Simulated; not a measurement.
# Random alloy of the tetragonal HfO2-TiO2 line, x = 0.1875 (96 atoms): geometry optimisation, part 3 of 4

How does random alloy of the tetragonal HfO2-TiO2 line, x = 0.1875 (96 atoms) relax, and what do bonds, charges and levels look like afterwards?

Kohn-Sham DFT, PBE, PAW (set soft_2), plane waves.

The cell: 26 Hf, 64 O and 6 Ti. The host structure and its lattice constant were typed by rule, without a check against the phase diagram. Spin–orbit coupling is left out.

So far. Step 3 (Cell and atoms relaxed): The relaxation changed the energy by -74.5 meV/atom, and atoms moved by 0.35 Å r.m.s., 0.75 Å at most.

### 5. Single point at the relaxed geometry

One more single point at the end of the walk gives the fuller output and checks the residual forces.

Input file input.yaml:

```yaml
crystal:
  lattice:
    - [10.07807, 0.02821, 0.29109]
    - [0.02821, 10.21582, -0.10302]
    - [0.29986, -0.10612, 10.64924]
  atoms:
    - { symbol: Hf, position: [0.22654, 0.41182, 0.10867] }
    - { symbol: Hf, position: [0.25972, 0.10406, 0.37797] }
    - { symbol: O, position: [0.11863, 0.06877, 0.0435] }
    - { symbol: O, position: [0.1099, 0.01398, 0.28251] }
    [... 86 atom lines left out ...]
    - { symbol: Hf, position: [0.52712, 0.62376, 0.64971] }
    - { symbol: Hf, position: [0.49691, 0.88214, 0.86946] }
    - { symbol: O, position: [0.90648, 0.77778, 0.55305] }
    - { symbol: O, position: [0.90029, 0.73317, 0.80232] }
    - { symbol: O, position: [0.61909, 0.75287, 0.97938] }
    - { symbol: O, position: [0.63926, 0.76768, 0.73298] }
kpoints:
  mp_grid: { grid: [2, 2, 2] }
hamiltonian:
  xc: pbe
scf:
  occupations: { method: fermi_dirac, width: 0.025 }
output:
  forces: true
  stress: true
  populations: true
  dos:
    method: { smearing: { sigma: 0.08 } }
    de: 0.05
    projected: { site_lists: { Hf: [Hf], O: [O], Ti: [Ti] } }
  eigenvalues: true
  write_density: true
  write_potential: true
  volumetric_format: npy
```

Launch:

```bash
> dft run input.yaml --threads 6 --pin off --max-ram 76800MiB --backend cuda --events-out ev --progress --plain --runs-dir out
```

Numbers of over 12 decimals in the logs are rounded to 6 here.

Log:

```text
[...]
GPU FFT provider: cuFFT
GPU libraries: cuBLAS 13.8.2, cuFFT 12.4.0, cuSOLVER 12.3.4
Crystal: 96 atoms, lattice volume = 1095.388 Å³
Basis set: ecut = 420 eV, 21379 PW (Γ), exchange–correlation on 144×144×144 points (8 copies of the dense FFT grid, shifted against one another)
Bands: 680, of which v1, the nominal top of the filled ones, is band 566 counted from 1 (565 counted from 0)
Symmetry: 1 space group operations
[...]
k-points: 8
[...]
GPU buffer pool allocated for 373248 grid points (all kernels)
[...]
SCF iter   1: F=—  HF=-460231.565292 eV  |F-HF|=—  |Δ(HF+E_count)|=         —  Δρ=3.49e-3  dr2=1.32e-1  ethr=1.77e-3  ⟨swp⟩=4.9  Hψ=16168  notcnv=0  defer=609
[...]
SCF iter  10: F=-460231.577294 eV  HF=-460231.577294 eV  |F-HF|=1.39e-8  |Δ(HF+E_count)|=   1.05e-7  Δρ=2.54e-6  dr2=8.06e-8  ethr=8.83e-12  ⟨swp⟩=13.0  Hψ=42876  notcnv=0
SCF 1 converged in 10 iterations: F = -460231.577294 eV  dr2 = 8.06e-8
[...]
SCF converged after 10 iterations
Free energy (F): -460231.577294 eV
[...]
Internal energy: -460231.577294 eV  (E = F + TS)
E sigma→0 (E₀):  -460231.577294 eV
Fermi energy:    14.618317 eV
[...]
--- Forces (eV/Å), atoms counted from 1 ---
  atom   1  Hf     0.00101077     0.00488059     0.00438799
  atom   2  Hf     0.00439602     0.00317933    -0.00127578
  atom   3  O     -0.00576496    -0.00108839     0.00121731
  atom   4  O     -0.00113341    -0.00017088    -0.00425496
  atom   5  O      0.00164247    -0.00135630    -0.00400653
  atom   6  O     -0.00284028    -0.00039191    -0.00015109
  atom   7  Ti     0.00405928     0.00134432    -0.00499494
  atom   8  Hf     0.00403068    -0.00241251     0.00121324
  atom   9  O     -0.00118768    -0.00279370     0.00133417
  atom  10  O      0.00019517    -0.00471954    -0.00392071
  atom  11  O      0.00220426     0.00174699    -0.00020326
  atom  12  O     -0.00377751     0.00000486     0.00047329
  atom  13  Hf    -0.00087152     0.00687929    -0.00588135
  atom  14  Ti    -0.01104981    -0.00399497     0.00651677
[...]
atom  95  O      0.00211257     0.00170710    -0.00111189
  atom  96  O      0.00333324    -0.00294915     0.00112245
  max |Σ_I F_I| component: 7.80e-5 eV/Å
--- Stress (GPa, compression-positive) ---
       -0.005802      -0.005593       0.018539
       -0.005593       0.000323      -0.018430
        0.018539      -0.018430      -0.008230
  P = ⅓ Tr σ = -0.0046 GPa (-0.046 kbar)
--- Band table (eV; the first three rows and the last of 8) ---
[...]
--- Löwdin populations: 96 sites ---
  site symbol       q [e]
     0     Hf     24.5611
     1     Hf     24.5652
     2      O      6.6425
[...]
95      O      6.6648
  spilling = 0.002619 (of n_electrons = 1132.000000)
```

Run time: 9.2 s. Hardware: 1 × NVIDIA H100 80GB HBM3 with 6 threads of AMD EPYC 7R13 (Zen 3), shared host; peak memory 3 GiB; 21 s of CPU time.

That memory is the host's; the program planned up to 20.2 GiB on the GPU.

The run gave:

```yaml
free_energy: -460231.5773 eV
free_energy_per_atom: -4794.0789 eV/atom
scf_cycles: 10
pressure: -0.00457 GPa
r_m_s_force_component: 0.00303 eV/Å
longest_force: 0.01344 eV/Å
fermi_energy: 14.62 eV
spacing_of_highest_filled_and_lowest_empty_level: 3.176 eV
spilling_of_the_projection: 0.002619
```

Löwdin charges by element and coordination (they lack the spilled electrons, 0.031 e an atom on average):

```tsv
element	coordination	atoms	mean charge (e)	spread	least	most
Hf	all	26	1.44	0.0198	1.41	1.49
Hf	6	1	1.41	0	1.41	1.41
Hf	7	16	1.44	0.0128	1.41	1.45
Hf	8	9	1.46	0.0202	1.42	1.49
O	all	64	-0.668	0.0195	-0.703	-0.623
O	3	31	-0.652	0.0124	-0.676	-0.623
O	4	33	-0.683	0.0106	-0.703	-0.664
Ti	all	6	1.37	0.0112	1.35	1.38
Ti	5	1	1.35	0	1.35	1.35
Ti	6	5	1.37	0.0068	1.36	1.38
```

Density of states as counts of states in windows of 1 eV (from the Fermi level), total and the larger projections:

```tsv
from (eV)	to (eV)	total	O p	Hf d	Ti d	O s	Hf f
-18	-17	84.4	0.2	8.0	1.2	71.0	0.5
-17	-13	0.0	0.0	0.0	0.0	0.0	0.0
-13	-12	46.7	0.1	0.0	0.0	0.0	46.5
-12	-11	317.3	1.0	0.1	0.0	0.4	315.6
-11	-7	0.0	0.0	0.0	0.0	0.0	0.0
-7	-6	23.2	15.9	4.6	0.7	0.2	0.1
-6	-5	89.3	64.1	16.9	4.1	0.6	0.2
-5	-4	71.5	55.8	8.9	2.9	0.8	0.2
-4	-3	76.5	63.7	7.0	2.5	0.8	0.3
-3	-2	94.6	84.7	5.5	1.5	0.6	0.3
-2	-1	28.8	27.1	0.8	0.3	0.1	0.1
-1	1	0.0	0.0	0.0	0.0	0.0	0.0
1	2	16.5	1.9	1.0	13.1	0.1	0.0
2	3	20.4	2.8	2.6	14.3	0.3	0.0
3	4	52.1	6.1	33.6	8.9	1.4	0.0
```

Between -26 and -18 eV lie 44 more states.

The stored curve holds about 876 of the 1132 electrons; the rest, give or take the few that broadening carries across the Fermi level, lie in deeper levels below its range.

The levels nearest the highest filled one (over half full), pooled over k-points and spins:

```tsv
level less the highest filled one (eV)	occupation
-0.0331	2
-0.0321	2
-0.0123	2
-0.0043	2
-0.0025	2
0	2
3.18	0
3.18	0
3.18	0
3.18	0
3.18	0
3.19	0
```

Electrostatic potential energy in the bc plane at fractional x = 0.001, with atoms of Ti and Hf within 0.2 Å of it. With pseudopotentials it is smooth inside the atoms' cores, unlike the true potential.

Ten even steps from '0' (-26 eV) to '9' (19 eV), each cell a mean:
```
99999999988888999999999999999
99999999864347899999999865578
89999998620003799999998620026
89999998500102789999998400015
99999998620014799999998620026
99999999864457899888999864568
99876789988889987656789988899
97421258999999974101479999999
85100027999999861010168999999
85100027999999862000378999999
97411258999999986323689999999
98766789999999998878899888899
99999999876678999999998643478
99999998631126899999986200037
99999998400004899999985101026
99999998400004899999986200047
99999998741137899999998644578
99887889887778999877899888899
98633478999999997422478999999
97300148999999985100168999999
86200048999999985100268999999
98522368999999997433589999999
99877899999999999878899999999
99999999999999999999999999999
```
Columns run along b (10.2 Å; values clipped at the 3rd and 97th percentile), rows up along c (10.7 Å). Atoms in or near the plane, at fractional coordinates: Ti at (0.14, 0.15), Hf at (0.37, 0.37), Hf at (0.14, 0.61), Hf at (0.38, 0.85), Ti at (0.64, 0.16), Hf at (0.87, 0.39), Hf at (0.63, 0.63), Ti at (0.88, 0.84).

Valence density in the bc plane at fractional x = 0.001, with atoms of Ti and Hf within 0.2 Å of it. It is the smooth field of the valence electrons, not physical close to the nuclei.

Ten steps, logarithmic in the rise over the least value, from '_' (0 e/Å³) to '@' (30 e/Å³), each cell a mean:
```
__________________________________________________________
__________________::--==--..____________________..::::..__
________________..++%%%%##==..________________..==****==..
________________::**@@@@%%++..____________....::**####++::
________________::++##%%**--..__________......::==****==..
______________....::----::....__________..........::::....
..____..............__________....::::::..________________
__..--++**==::....____________..--**##**--..______________
__::**%%@@%%==..______________::**%%@@%%++::______________
__::**%%@@%%==..______________..++%%@@##==::....__________
__..--****++::..______________..::==++==::......__________
____....::....______________..........____........________
____________........::::............________..::--==--..__
______________..::==****++::......__________..==##%%##==..
______________..--##@@@@##==..______________::**@@@@%%++..
______________..--##@@@@##--..______________..==##%%##==..
..______________..==++++==..________________....----::....
..____________............__________............__________
____..--==--........____________..--====::......__________
__..==**##**--....______________::++####++::....__________
__..==**##**--..________________::++##**++..______________
____::==++--..__________________..--====::________________
____......______________________......____________________
__________________________________________________________
```
Columns run along b (10.2 Å), rows up along c (10.7 Å). Atoms in or near the plane, at fractional coordinates: Ti at (0.14, 0.15), Hf at (0.37, 0.37), Hf at (0.14, 0.61), Hf at (0.38, 0.85), Ti at (0.64, 0.16), Hf at (0.87, 0.39), Hf at (0.63, 0.63), Ti at (0.88, 0.84).

Mean Löwdin charges: Hf +1.44, O -0.67, Ti +1.37 e. The largest share in the top eV of filled states is O p (93 % of the projected weight), and in the lowest eV of empty states Ti d (78 % of the projected weight).

A closer look about Hf20, which has 6 bonded neighbours where the commonest count for Hf is 7: 9 atoms, nearest first, numbered in the order of the input, with positions taken from that point.

```tsv
atom	x	y	z	distance (Å)	bonds	Löwdin charge (e)
Hf20	0.00	0.00	0.00	0.00	6	1.41
O23	1.49	-0.80	1.11	2.02	3	-0.66
O89	-1.42	0.80	1.22	2.04	3	-0.65
O40	1.22	1.53	-0.68	2.07	4	-0.67
O70	-1.33	-1.43	-0.74	2.09	4	-0.69
O24	1.05	-1.02	-1.55	2.13	3	-0.65
O90	-1.26	1.19	-1.42	2.24	4	-0.67
O57	-1.23	-1.73	2.04	2.95	3	-0.66
O27	1.19	1.84	2.06	3.01	3	-0.67
```

The column of bonds counts only the pairs O-Hf within 2.83 Å, O-Ti within 2.64 Å; other neighbours, such as metal atoms beside each other in a compound, aren't counted, and periodic images can show an atom twice.

### 6. K-mesh 3×3×3

A denser mesh tests the sampling of the Brillouin zone.

Changes to input.yaml since step 5:

```diff
@@ -8,3 +8,3 @@
 kpoints:
-  mp_grid: { grid: [2, 2, 2] }
+  mp_grid: { grid: [3, 3, 3] }
 hamiltonian:
@@ -22,4 +22 @@
   eigenvalues: true
-  write_density: true
-  write_potential: true
-  volumetric_format: npy
```

Log:

```text
[...]
GPU FFT provider: cuFFT
GPU libraries: cuBLAS 13.8.2, cuFFT 12.4.0, cuSOLVER 12.3.4
Crystal: 96 atoms, lattice volume = 1095.388 Å³
Basis set: ecut = 420 eV, 21379 PW (Γ), exchange–correlation on 144×144×144 points (8 copies of the dense FFT grid, shifted against one another)
Bands: 680, of which v1, the nominal top of the filled ones, is band 566 counted from 1 (565 counted from 0)
Symmetry: 1 space group operations
[...]
k-points: 14 of 27 (time reversal used)
[...]
GPU buffer pool allocated for 373248 grid points (all kernels)
[...]
SCF iter   1: F=—  HF=-460231.565669 eV  |F-HF|=—  |Δ(HF+E_count)|=         —  Δρ=3.49e-3  dr2=1.32e-1  ethr=1.77e-3  ⟨swp⟩=5.0  Hψ=28270  notcnv=0  defer=1063
[...]
SCF iter   9: F=—  HF=-460231.578364 eV  |F-HF|=—  |Δ(HF+E_count)|=   1.10e-6  Δρ=7.03e-6  dr2=5.79e-7  ethr=1.74e-10  ⟨swp⟩=2.0  Hψ=15981  notcnv=0  defer=1463
SCF iter  10: F=-460231.578364 eV  HF=-460231.578364 eV  |F-HF|=1.22e-8  |Δ(HF+E_count)|=   1.21e-7  Δρ=2.51e-6  dr2=7.89e-8  ethr=8.83e-12  ⟨swp⟩=9.0  Hψ=44275  notcnv=0
SCF 1 converged in 10 iterations: F = -460231.578364 eV  dr2 = 7.89e-8
[...]
SCF converged after 10 iterations
Free energy (F): -460231.578364 eV
[...]
Internal energy: -460231.578364 eV  (E = F + TS)
E sigma→0 (E₀):  -460231.578364 eV
Fermi energy:    14.615549 eV
[...]
Σ components = -460231.578364   (vs F -460231.578364, Δ=0.00e0)
--- Forces (eV/Å), atoms counted from 1 ---
  atom   1  Hf     0.00103919     0.00494971     0.00431826
  atom   2  Hf     0.00430981     0.00325443    -0.00127315
  atom   3  O     -0.00578476    -0.00115698     0.00112505
  atom   4  O     -0.00109346    -0.00020778    -0.00434362
[...]
atom  96  O      0.00332335    -0.00303100     0.00121989
  max |Σ_I F_I| component: 8.07e-5 eV/Å
--- Stress (GPa, compression-positive) ---
       -0.005044      -0.005266       0.018356
       -0.005266       0.001579      -0.018567
        0.018356      -0.018567      -0.010169
  P = ⅓ Tr σ = -0.0045 GPa (-0.045 kbar)
--- Band table (eV; the first three rows and the last of 14) ---
[...]
--- Löwdin populations: 96 sites ---
  site symbol       q [e]
     0     Hf     24.5611
     1     Hf     24.5652
     2      O      6.6425
[...]
95      O      6.6648
  spilling = 0.002619 (of n_electrons = 1132.000000)
```

It took 15 s on 1 × NVIDIA H100 80GB HBM3 with 6 threads; peak memory 3.1 GiB; 46 s of CPU time.

That memory is the host's; the program planned up to 32.2 GiB on the GPU.

Geometry and reference: those of the single point at the relaxed geometry.

Forces differ from those of the single point at the relaxed geometry by 0.077 meV/Å r.m.s. It took 15 s and 10 cycles; the reference's time can't be set against it, since the two runs asked for unlike analyses.

### 7. Coarser k-mesh (Γ alone)

 Besides, the k-mesh goes from 2×2×2 to 1×1×1.

Changes to input.yaml since step 6:

```diff
@@ -8,3 +8,3 @@
 kpoints:
-  mp_grid: { grid: [3, 3, 3] }
+  mp_grid: { grid: [1, 1, 1] }
 hamiltonian:
```

Log:

```text
[...]
GPU FFT provider: cuFFT
GPU libraries: cuBLAS 13.8.2, cuFFT 12.4.0, cuSOLVER 12.3.4
Crystal: 96 atoms, lattice volume = 1095.388 Å³
Basis set: ecut = 420 eV, 21379 PW (Γ), exchange–correlation on 144×144×144 points (8 copies of the dense FFT grid, shifted against one another)
Bands: 680, of which v1, the nominal top of the filled ones, is band 566 counted from 1 (565 counted from 0)
Symmetry: 1 space group operations
[...]
k-points: 1
[...]
GPU buffer pool allocated for 373248 grid points (all kernels)
[...]
SCF iter   1: F=—  HF=-460231.254498 eV  |F-HF|=—  |Δ(HF+E_count)|=         —  Δρ=3.49e-3  dr2=1.34e-1  ethr=1.77e-3  ⟨swp⟩=5.0  Hψ=2016  notcnv=0  defer=76
[...]
SCF iter   9: F=—  HF=-460231.266230 eV  |F-HF|=—  |Δ(HF+E_count)|=   1.22e-6  Δρ=7.41e-6  dr2=6.41e-7  ethr=1.87e-10  ⟨swp⟩=2.0  Hψ=1246  notcnv=0  defer=104
SCF iter  10: F=-460231.266230 eV  HF=-460231.266230 eV  |F-HF|=7.57e-9  |Δ(HF+E_count)|=   1.51e-7  Δρ=2.56e-6  dr2=8.31e-8  ethr=8.83e-12  ⟨swp⟩=9.0  Hψ=3124  notcnv=0
SCF 1 converged in 10 iterations: F = -460231.266230 eV  dr2 = 8.31e-8
[...]
SCF converged after 10 iterations
Free energy (F): -460231.266230 eV
[...]
Internal energy: -460231.266230 eV  (E = F + TS)
E sigma→0 (E₀):  -460231.266230 eV
Fermi energy:    14.635389 eV
[...]
Σ components = -460231.266230   (vs F -460231.266230, Δ=0.00e0)
--- Forces (eV/Å), atoms counted from 1 ---
  atom   1  Hf    -0.00362937    -0.01296605     0.00093756
  atom   2  Hf     0.00569615     0.00875673    -0.01126463
  atom   3  O      0.01096558     0.01896577     0.01950835
  atom   4  O     -0.00757660    -0.00743271     0.00391601
[...]
atom  96  O     -0.00892638     0.01358568    -0.01152537
  max |Σ_I F_I| component: 9.19e-5 eV/Å
--- Stress (GPa, compression-positive) ---
       -0.075359      -0.032736       0.041587
       -0.032736      -0.030157      -0.030168
        0.041587      -0.030168       0.241879
  P = ⅓ Tr σ = 0.0455 GPa (0.455 kbar)
--- Band table (eV) ---
[...]
--- Löwdin populations: 96 sites ---
  site symbol       q [e]
     0     Hf     24.5562
     1     Hf     24.5595
     2      O      6.6444
[...]
95      O      6.6677
  spilling = 0.002628 (of n_electrons = 1132.000000)
```

Run time: 3.1 s. Hardware: 1 × NVIDIA H100 80GB HBM3 with 6 threads; peak memory 1.2 GiB.

That memory is the host's; the program planned up to 4.6 GiB on the GPU.

Geometry and reference: those of the single point at the relaxed geometry.

Forces differ from those of the single point at the relaxed geometry by 12 meV/Å r.m.s.; the energy by +3.2 meV/atom and the pressure by +0.05 GPa.

(Continued in part 4 of 4.)

[Logs are printed without paths, hosts, clocks, repeated set-up lines and the standing remarks that a program may print on its own settings, such as how far it seeks lower states.]

[Hosts, paths, dates, database ids (printed as entryN), source tags and the programs' standing remarks are cut or masked in the printed files.]
